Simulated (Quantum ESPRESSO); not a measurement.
## GeCl2 (invented, CdI2 type): deformation potentials from strained cells

Wanted: volume and shear deformation potentials of GeCl2 (invented, CdI2 type), with elastic constants from the same runs. The cell was relaxed beforehand at this level; its volume lies 15.0 % over that of the starting entry.

Method: DFT PBEsol, scalar-relativistic, plane waves, GBRV ultrasoft pseudopotentials, in Quantum ESPRESSO 7.5.

## Step 1: Starting point

It takes space group P-3m1 (No. 164, trigonal). The conventional cell has a = 3.851 Å, b = 3.851 Å, c = 6.237 Å, α = 90.00°, β = 90.00°, γ = 120.00°. Nearest to Ge lie 6 Cl at 2.66 Å. Cl has 3 Ge at 2.66 Å nearest. Farther neighbours and most contacts between anions are not listed.

## Step 2: Ground state

The self-consistent density of the unstrained cell, on which its band runs build.

Contents of scf.in:

```
&CONTROL
  calculation = 'scf'
  prefix      = 'x'
  outdir      = './tmp'
  pseudo_dir  = './pseudo'
  tprnfor     = .true.
  tstress     = .true.
/
&SYSTEM
  ibrav       = 0
  nat         = 3
  ntyp        = 2
  ecutwfc     = 45.0
  ecutrho     = 270.0
  occupations = 'fixed'
  nbnd        = 16
/
&ELECTRONS
  conv_thr         = 1.0d-12
  mixing_beta      = 0.7
  electron_maxstep = 100
/
ATOMIC_SPECIES
 Ge     72.6300  Ge.upf
 Cl     35.4500  Cl.upf
CELL_PARAMETERS angstrom
     3.851353676    0.000000000    0.000000000
    -1.925676838    3.335370122    0.000000000
     0.000000000    0.000000000    6.236632778
ATOMIC_POSITIONS crystal
 Ge     0.000000000   0.000000000   0.000000000
 Cl     0.333333333   0.666666667   0.235286238
 Cl     0.666666667   0.333333333   0.764713762
K_POINTS automatic
 9 9 4 0 0 0
```

Command:

```sh
> OMP_NUM_THREADS=1 mpirun -n 4 pw.x -nk 4 -in scf.in > scf.out
```

The log of the run:

```text
Program PWSCF v.7.5

     This program is part of the open-source Quantum ESPRESSO suite
     for quantum simulation of materials; please cite
         "P. Giannozzi et al., J. Phys.:Condens. Matter 21 395502 (2009);
         "P. Giannozzi et al., J. Phys.:Condens. Matter 29 465901 (2017);
         "P. Giannozzi et al., J. Chem. Phys. 152 154105 (2020);
     in publications or presentations arising from this work. More details at

     Message from routine setup:
[...]
Computing stress (Cartesian axis) and pressure

     negative rho (up, down):  2.997E-02 0.000E+00
          total   stress  (Ry/bohr**3)                   (kbar)     P=       -0.41
  -0.00000298  -0.00000000   0.00000000           -0.44       -0.00        0.00
  -0.00000000  -0.00000298   0.00000000           -0.00       -0.44        0.00
   0.00000000   0.00000000  -0.00000247            0.00        0.00       -0.36

     Writing all to output data dir ./tmp/x.save/ :
     XML data file, charge density, pseudopotentials, collected wavefunctions

   JOB DONE.
[key lines of the parts left out:]
!    total energy              =    -279.76359986 Ry
convergence has been achieved in  12 iterations
```

Wall time 13 s (4 MPI ranks of Arm Neoverse V1, shared host); peak memory 0.1 GiB; 54 s of CPU time.

Numbers from this step:

```
free energy                  : -3806.3777 eV
energy per atom              : -1268.7926 eV
volume per atom              : 26.70 Å³
pressure                     : -0.04133 GPa
gap on the ground-state mesh : 2.342 eV
```

At this level the gap is 2.34 eV on the k-mesh of the self-consistent run, which can miss the band edges.

## Step 3: Effective masses

Central differences along 13 directions give the curvature at each extremum. Two step lengths are used, which the caption names.

Contents of bands.in:

```
&CONTROL
  verbosity = 'high'
  calculation = 'bands'
  prefix      = 'x'
  outdir      = './tmp'
  pseudo_dir  = './pseudo'
/
&SYSTEM
  nbnd = 23
  ibrav       = 0
  nat         = 3
  ntyp        = 2
  ecutwfc     = 45.0
  ecutrho     = 270.0
  occupations = 'fixed'
/
&ELECTRONS
  diago_full_acc = .true.
  diago_thr_init = 1.0d-9
  conv_thr         = 1.0d-12
  mixing_beta      = 0.7
  electron_maxstep = 100
/
ATOMIC_SPECIES
 Ge     72.6300  Ge.upf
 Cl     35.4500  Cl.upf
CELL_PARAMETERS angstrom
     3.851353676    0.000000000    0.000000000
    -1.925676838    3.335370122    0.000000000
     0.000000000    0.000000000    6.236632778
ATOMIC_POSITIONS crystal
 Ge     0.000000000   0.000000000   0.000000000
 Cl     0.333333333   0.666666667   0.235286238
 Cl     0.666666667   0.333333333   0.764713762
K_POINTS crystal
 159
   0.000000000  0.000000000 -0.500000000 1
   0.024518479 -0.012259240 -0.500000000 1
   0.000000000  0.021233626 -0.500000000 1
   0.000000000  0.000000000 -0.460296363 1
   0.017337183  0.006345849 -0.500000000 1
   0.017337183 -0.023683032 -0.500000000 1
   0.017337183 -0.008668591 -0.471925289 1
   0.017337183 -0.008668591 -0.528074711 1
      [... 151 more points cut here ...]
```

Command:

```sh
> OMP_NUM_THREADS=1 mpirun -n 4 pw.x -nk 4 -in bands.in > bands.out
```

The log of the run:

```text
[banner, memory and clock lines left out]
Program PWSCF v.7.5

     Atomic positions and unit cell read from directory:
     ./tmp/x.save/

     Message from routine setup:
     using ibrav=0 with symmetry is DISCOURAGED, use correct ibrav instead

     G-vector sticks info

     bravais-lattice index     =            0
     lattice parameter (alat)  =       7.2780  a.u.
     unit-cell volume          =     540.6351 (a.u.)^3
     number of atoms/cell      =            3
     number of atomic types    =            2
     number of electrons       =        28.00
[...]
k = 0.0000 0.0245-0.3088 (  2786 PWs)   bands (ev):

[...]
6.7181  11.3239  11.5812  12.0081  12.0324  13.5209  14.3970

          k = 0.0000 0.0000-0.2843 (  2786 PWs)   bands (ev):

[...]
6.7134  11.2975  11.6150  12.0270  12.0270  13.5282  14.3977

     [... levels at further points cut ...]
          k = 0.1909 0.2532-0.0283 (  2749 PWs)   bands (ev):

   -21.0928 -21.0878 -21.0850 -21.0826 -21.0793 -11.8242 -11.2575  -4.1812
    -0.7439  -0.5522   0.3884   0.6511   1.1067   2.6592   6.4671   6.8055
     7.4230  10.4303  10.9592  11.8776  13.4001  14.1541  14.6245

     XML data file, pseudopotentials, collected wavefunctions
```

The job ended after 30 s (4 MPI ranks; peak memory 0.09 GiB).

Numbers from this step:

```
gap                             : 2.342 eV
least direct gap at the extrema : 2.724 eV
```

Principal masses from central differences at 0.008 and 0.03 1/Å; none where several bands meet, where no mass tensor could be fitted or where the gap at the point is too small for a parabola; 0.04 and 0.08 1/Å away from Γ, extrapolated to zero step, since the plane-wave count jumps with k; further search points (duplicates, points on the flank of a listed extremum, points without a mass tensor) are left out. Band extrema:

```csv
band,point,k1,k2,k3,valleys in the zone,degeneracy,E - E_VBM (eV),direct gap there (eV),m1 (m_e),m2 (m_e),m3 (m_e),DOS mass of one valley (m_e),conductivity mass (m_e),non-parabolicity (1/eV)
conduction,A,0,0,0.5,1,1,2.342,2.724,0.345,0.345,2.62,0.678,0.486,-
valence,H,0.3333,0.3333,0.5,2,1,0,4.261,1.22,1.22,1.63,1.34,1.33,-
```

The refined gap is 2.342 eV, within a few meV of the value on the ground-state mesh.

## Step 4: Ground state of the strained cell: uniform, +1 %

Uniform scaling of the cell gives the volume potentials and the stiffness against it.

The cell differs from the one that the last finished run ended in (a 3.851 → 3.890 Å, b 3.851 → 3.890 Å, c 6.237 → 6.299 Å).

Contents of relax.in:

```
&CONTROL
  calculation   = 'relax'
  prefix        = 'x'
  outdir        = './tmp'
  pseudo_dir    = './pseudo'
  tprnfor       = .true.
  tstress       = .true.
  forc_conv_thr = 1.5d-04
  etot_conv_thr = 1.0d-06
  nstep         = 40
/
&SYSTEM
  ibrav       = 0
  nat         = 3
  ntyp        = 2
  ecutwfc     = 45.0
  ecutrho     = 270.0
  occupations = 'fixed'
  nbnd        = 16
/
&ELECTRONS
  conv_thr         = 1.0d-10
  mixing_beta      = 0.7
  electron_maxstep = 100
/
&IONS
/
ATOMIC_SPECIES
 Ge     72.6300  Ge.upf
 Cl     35.4500  Cl.upf
CELL_PARAMETERS angstrom
     3.889867213    0.000000000    0.000000000
    -1.944933606    3.368723823    0.000000000
     0.000000000    0.000000000    6.298999106
ATOMIC_POSITIONS crystal
 Ge     0.000000000   0.000000000   0.000000000
 Cl     0.333333333   0.666666667   0.235286238
 Cl     0.666666667   0.333333333   0.764713762
K_POINTS automatic
 6 6 4 0 0 0
```

Command:

```sh
> OMP_NUM_THREADS=1 mpirun -n 4 pw.x -nk 4 -in relax.in > relax.out
```

The log of the run:

```text
[banner, memory and clock lines left out]
Program PWSCF v.7.5

     Message from routine setup:
     using ibrav=0 with symmetry is DISCOURAGED, use correct ibrav instead

     G-vector sticks info

     bravais-lattice index     =            0
     lattice parameter (alat)  =       7.3508  a.u.
     unit-cell volume          =     557.0168 (a.u.)^3
     number of atoms/cell      =            3
     number of atomic types    =            2
     number of electrons       =        28.00
[...]
bfgs converged in   7 scf cycles and   6 bfgs steps
     (criteria: energy <  1.0E-06 Ry, force <  1.5E-04 Ry/Bohr)

     End of BFGS Geometry Optimization

     Final energy             =    -279.7633742556 Ry

     File ./tmp/x.bfgs deleted, as requested
Begin final coordinates

ATOMIC_POSITIONS (crystal)
[...]
Cl               0.3333333330        0.6666666670        0.2297195630
Cl               0.6666666670        0.3333333330        0.7702804370
End final coordinates

     XML data file, charge density, pseudopotentials, collected wavefunctions
[key lines of the parts left out:]
!    total energy              =    -279.76337426 Ry
convergence has been achieved in   7 iterations
```

The job ended after 40 s (4 MPI ranks; peak memory 0.15 GiB; 2.7 min of CPU time).

The steps of the relaxation:

```csv
step,energy less that of the first step (eV),largest force (eV/Å)
1,0.0000,0.1697
2,-0.0011,0.1530
3,-0.0022,0.1346
4,-0.0036,0.1069
5,-0.0051,0.0650
6,-0.0060,0.0017
7,-0.0060,0.0001
```

The atoms that moved most (Å):

```csv
atom,dx,dy,dz,length
Cl2,0.000,0.000,-0.035,0.035
Cl3,0.000,0.000,0.035,0.035
```

Final coordinates:

```xyz
3
Lattice="3.8899 0.0000 0.0000 -1.9449 3.3687 0.0000 0.0000 0.0000 6.2990" Properties=species:S:1:pos:R:3 pbc="T T T"
Ge    0.0000    0.0000    0.0000
Cl    0.0000    2.2458    1.4470
Cl    1.9449    1.1229    4.8520
```

The relaxation ends 2.0 meV an atom lower, with a largest force of 6.3e-5 eV/Å.

## Step 5: Strained cell: uniform, +1 %

The levels at the band extrema in this cell.

Contents of bands.in:

```
&CONTROL
  verbosity = 'high'
  calculation   = 'bands'
  prefix        = 'x'
  outdir        = './tmp'
  pseudo_dir    = './pseudo'
/
&SYSTEM
  nbnd = 20
  ibrav       = 0
  nat         = 3
  ntyp        = 2
  ecutwfc     = 45.0
  ecutrho     = 270.0
  occupations = 'fixed'
/
&ELECTRONS
  diago_full_acc = .true.
  diago_thr_init = 1.0d-9
  conv_thr         = 1.0d-10
  mixing_beta      = 0.7
  electron_maxstep = 100
/
ATOMIC_SPECIES
 Ge     72.6300  Ge.upf
 Cl     35.4500  Cl.upf
CELL_PARAMETERS angstrom
     3.889867213    0.000000000    0.000000000
    -1.944933606    3.368723823    0.000000000
     0.000000000    0.000000000    6.298999106
ATOMIC_POSITIONS crystal
 Ge     0.000000000   0.000000000   0.000000000
 Cl     0.333333333   0.666666667   0.229719563
 Cl     0.666666667   0.333333333   0.770280437
K_POINTS crystal
 2
   0.000000000  0.000000000  0.500000000 1
   0.333333333  0.333333333  0.500000000 1
```

Command:

```sh
> OMP_NUM_THREADS=1 mpirun -n 4 pw.x -nk 4 -in bands.in > bands.out
```

The log of the run:

```text
[banner, memory and clock lines left out]
Program PWSCF v.7.5

     Atomic positions and unit cell read from directory:
     ./tmp/x.save/

     Message from routine setup:
     using ibrav=0 with symmetry is DISCOURAGED, use correct ibrav instead

     Message from routine divide_et_impera:
     suboptimal parallelization: some nodes have no k-points

     G-vector sticks info

     bravais-lattice index     =            0
     lattice parameter (alat)  =       7.3508  a.u.
     unit-cell volume          =     557.0168 (a.u.)^3
     number of atoms/cell      =            3
[...]
Computing kpt #:     1  of     1 on this pool

     ethr =  1.00E-09,  avg # of iterations = 29.5

     End of band structure calculation

          k = 0.0000 0.0000 0.3088 (  2834 PWs)   bands (ev):

   -21.3955 -21.3950 -21.3950 -21.3888 -21.3888 -12.3448 -11.6915  -3.9327
     0.2792   0.4519   0.4519   0.5728   0.5728   2.0591   4.8363   6.3657
     6.3657  10.8418  11.4128  11.7033

          k = 0.3333 0.5774 0.3088 (  2862 PWs)   bands (ev):

   -21.3990 -21.3990 -21.3910 -21.3864 -21.3864 -11.5404 -11.5404  -4.9178
    -1.4985  -1.4985  -0.9754   0.6981   0.6981   2.5473   6.8994   6.8994
     7.4419  11.4674  11.6505  11.6505

     XML data file, pseudopotentials, collected wavefunctions
```

Wall time 1.7 s (4 MPI ranks); peak memory 0.15 GiB; 6.4 s of CPU time.

From the highest filled level of the list; bands 1 to 14 are filled. Levels at the listed points:

```csv
k1,k2,k3,band 12 (eV),band 13 (eV),band 14 (eV),band 15 (eV),band 16 (eV),band 17 (eV)
0,0,0.5,-1.974,-1.974,-0.4882,2.289,3.818,3.818
0.3333,0.3333,0.5,-1.849,-1.849,0,4.352,4.352,4.895
```

## Step 6: Ground state of the strained cell: uniform, -1 %

The same strain reversed: the difference of the two runs gives the linear term.

The cell differs from the one that the last finished run ended in (a 3.890 → 3.813 Å, b 3.890 → 3.813 Å, c 6.299 → 6.174 Å).

Edit relax.in of step 4 so:

```diff
@@ -31,5 +31,5 @@
 CELL_PARAMETERS angstrom
-     3.889867213    0.000000000    0.000000000
-    -1.944933606    3.368723823    0.000000000
-     0.000000000    0.000000000    6.298999106
+     3.812840139    0.000000000    0.000000000
+    -1.906420070    3.302016421    0.000000000
+     0.000000000    0.000000000    6.174266450
 ATOMIC_POSITIONS crystal
```

Command:

```sh
> OMP_NUM_THREADS=1 mpirun -n 4 pw.x -nk 4 -in relax.in > relax.out
```

The log of the run:

```text
[banner, memory and clock lines left out]
Program PWSCF v.7.5

     Message from routine setup:
     using ibrav=0 with symmetry is DISCOURAGED, use correct ibrav instead

     G-vector sticks info

     bravais-lattice index     =            0
     lattice parameter (alat)  =       7.2052  a.u.
     unit-cell volume          =     524.5777 (a.u.)^3
     number of atoms/cell      =            3
     number of atomic types    =            2
     number of electrons       =        28.00
[...]
bfgs converged in   7 scf cycles and   6 bfgs steps
     (criteria: energy <  1.0E-06 Ry, force <  1.5E-04 Ry/Bohr)

     End of BFGS Geometry Optimization

     Final energy             =    -279.7633322796 Ry

     File ./tmp/x.bfgs deleted, as requested
Begin final coordinates

ATOMIC_POSITIONS (crystal)
[...]
Cl               0.3333333330        0.6666666670        0.2409243732
Cl               0.6666666670        0.3333333330        0.7590756268
End final coordinates

     XML data file, charge density, pseudopotentials, collected wavefunctions
[key lines of the parts left out:]
!    total energy              =    -279.76333228 Ry
convergence has been achieved in   6 iterations
```

Run time: 38 s. Hardware: 4 MPI ranks; peak memory 0.15 GiB; 2.5 min of CPU time.

The steps of the relaxation:

```csv
step,energy less that of the first step (eV),largest force (eV/Å)
1,0.0000,0.1867
2,-0.0014,0.1657
3,-0.0027,0.1429
4,-0.0043,0.1088
5,-0.0058,0.0578
6,-0.0065,0.0006
7,-0.0065,0.0000
```

The atoms that moved most (Å):

```csv
atom,dx,dy,dz,length
Cl2,0.000,0.000,0.035,0.035
Cl3,0.000,0.000,-0.035,0.035
```

The relaxed structure:

```cif
data_structure
_symmetry_space_group_name_H-M 'P 1'
_symmetry_Int_Tables_number 1
_cell_length_a 3.8128
_cell_length_b 3.8128
_cell_length_c 6.1743
_cell_angle_alpha 90.000
_cell_angle_beta 90.000
_cell_angle_gamma 120.000
_cell_volume 77.73
loop_
_atom_site_label
_atom_site_type_symbol
_atom_site_fract_x
_atom_site_fract_y
_atom_site_fract_z
_atom_site_occupancy
Ge1 Ge 0.00000 0.00000 0.00000 1
Cl2 Cl 0.33333 0.66667 0.24092 1
Cl3 Cl 0.66667 0.33333 0.75908 1
```

The relaxation ends 2.2 meV an atom lower, with a largest force of 1.4e-5 eV/Å.

## Step 7: Strained cell: uniform, -1 %

Edit bands.in of step 5 so:

```diff
@@ -27,9 +27,9 @@
 CELL_PARAMETERS angstrom
-     3.889867213    0.000000000    0.000000000
-    -1.944933606    3.368723823    0.000000000
-     0.000000000    0.000000000    6.298999106
+     3.812840139    0.000000000    0.000000000
+    -1.906420070    3.302016421    0.000000000
+     0.000000000    0.000000000    6.174266450
 ATOMIC_POSITIONS crystal
  Ge     0.000000000   0.000000000   0.000000000
- Cl     0.333333333   0.666666667   0.229719563
- Cl     0.666666667   0.333333333   0.770280437
+ Cl     0.333333333   0.666666667   0.240924373
+ Cl     0.666666667   0.333333333   0.759075627
 K_POINTS crystal
```

Command:

```sh
> OMP_NUM_THREADS=1 mpirun -n 4 pw.x -nk 4 -in bands.in > bands.out
```

The log of the run:

```text
[banner, memory and clock lines left out]
Program PWSCF v.7.5

     Atomic positions and unit cell read from directory:
     ./tmp/x.save/

     Message from routine setup:
     using ibrav=0 with symmetry is DISCOURAGED, use correct ibrav instead

     Message from routine divide_et_impera:
     suboptimal parallelization: some nodes have no k-points

     G-vector sticks info

     bravais-lattice index     =            0
     lattice parameter (alat)  =       7.2052  a.u.
     unit-cell volume          =     524.5777 (a.u.)^3
     number of atoms/cell      =            3
[...]
Computing kpt #:     1  of     1 on this pool

     ethr =  1.00E-09,  avg # of iterations = 32.0

     End of band structure calculation

          k = 0.0000 0.0000 0.3088 (  2652 PWs)   bands (ev):

   -20.7729 -20.7729 -20.7701 -20.7658 -20.7658 -11.8624 -11.2575  -3.4743
     0.5882   1.0720   1.0720   1.2176   1.2176   2.8866   5.5553   7.0746
     7.0746  11.7374  11.8821  12.3557

          k = 0.3333 0.5774 0.3088 (  2652 PWs)   bands (ev):

   -20.7763 -20.7763 -20.7646 -20.7642 -20.7642 -11.0143 -11.0143  -4.3433
    -1.0487  -1.0487  -0.5667   1.2133   1.2133   3.1547   7.3142   7.3142
     8.1426  12.0101  12.4325  12.4325

     XML data file, pseudopotentials, collected wavefunctions
```

Run time: 1.6 s. Hardware: 4 MPI ranks; peak memory 0.15 GiB; 6.3 s of CPU time.

From the highest filled level of the list; bands 1 to 14 are filled. Levels at the listed points:

```csv
k1,k2,k3,band 12 (eV),band 13 (eV),band 14 (eV),band 15 (eV),band 16 (eV),band 17 (eV)
0,0,0.5,-1.937,-1.937,-0.2681,2.401,3.92,3.92
0.3333,0.3333,0.5,-1.942,-1.942,0,4.16,4.16,4.988
```

## Step 8: Ground state of the strained cell: along x, +1 %

A stretch along x gives the potentials and stresses for that axis.

The cell differs from the one that the last finished run ended in (a 3.813 → 3.890 Å, b 3.813 → 3.861 Å, c 6.174 → 6.237 Å, γ 120.0 → 120.2°).

Edit relax.in of step 6 so:

```diff
@@ -31,5 +31,5 @@
 CELL_PARAMETERS angstrom
-     3.812840139    0.000000000    0.000000000
-    -1.906420070    3.302016421    0.000000000
-     0.000000000    0.000000000    6.174266450
+     3.889867213    0.000000000    0.000000000
+    -1.944933606    3.335370122    0.000000000
+     0.000000000    0.000000000    6.236632778
 ATOMIC_POSITIONS crystal
```

Command:

```sh
> OMP_NUM_THREADS=1 mpirun -n 4 pw.x -nk 4 -in relax.in > relax.out
```

The log of the run:

```text
[banner, memory and clock lines left out]
Program PWSCF v.7.5

     Message from routine setup:
     using ibrav=0 with symmetry is DISCOURAGED, use correct ibrav instead

     G-vector sticks info

     bravais-lattice index     =            0
     lattice parameter (alat)  =       7.3508  a.u.
     unit-cell volume          =     546.0414 (a.u.)^3
     number of atoms/cell      =            3
     number of atomic types    =            2
     number of electrons       =        28.00
[...]
bfgs converged in   9 scf cycles and   8 bfgs steps
     (criteria: energy <  1.0E-06 Ry, force <  1.5E-04 Ry/Bohr)

     End of BFGS Geometry Optimization

     Final energy             =    -279.7635002839 Ry

     File ./tmp/x.bfgs deleted, as requested
Begin final coordinates

ATOMIC_POSITIONS (crystal)
[...]
Cl               0.3342088149        0.6684176308        0.2335458468
Cl               0.6657911851        0.3315823692        0.7664541532
End final coordinates

     XML data file, charge density, pseudopotentials, collected wavefunctions
[key lines of the parts left out:]
!    total energy              =    -279.76350028 Ry
convergence has been achieved in   5 iterations
```

Wall time 75 s (4 MPI ranks); peak memory 0.15 GiB; 5 min of CPU time.

Relaxation path:

```csv
step,energy less that of the first step (eV),largest force (eV/Å)
1,0.0000,0.0552
2,-0.0001,0.0501
3,-0.0002,0.0442
4,-0.0004,0.0355
5,-0.0005,0.0227
6,-0.0007,0.0062
7,-0.0007,0.0054
8,-0.0007,0.0050
9,-0.0007,0.0042
```

The atoms that moved most (Å):

```csv
atom,dx,dy,dz,length
Cl2,0.000,0.006,-0.011,0.012
Cl3,0.000,-0.006,0.011,0.012
```

Final coordinates:

```xyz
3
Lattice="3.8899 0.0000 0.0000 -1.9449 3.3354 0.0000 0.0000 0.0000 6.2366" Properties=species:S:1:pos:R:3 pbc="T T T"
Ge    0.0000    0.0000    0.0000
Cl    0.0000    2.2294    1.4565
Cl    1.9449    1.1060    4.7801
```

The relaxation ends 0.2 meV an atom lower, with a largest force of 0.0042 eV/Å.

[end of part 1 of 2]

[Launcher and loader lines and one remark on files are left out of these logs.]

[Logs are printed without paths, hosts, clocks, repeated set-up lines and the standing remarks that a program may print on its own settings, such as how far it seeks lower states.]

[Hosts, paths, dates, database ids (printed as entryN), source tags and the programs' standing remarks are cut or masked in the printed files.]
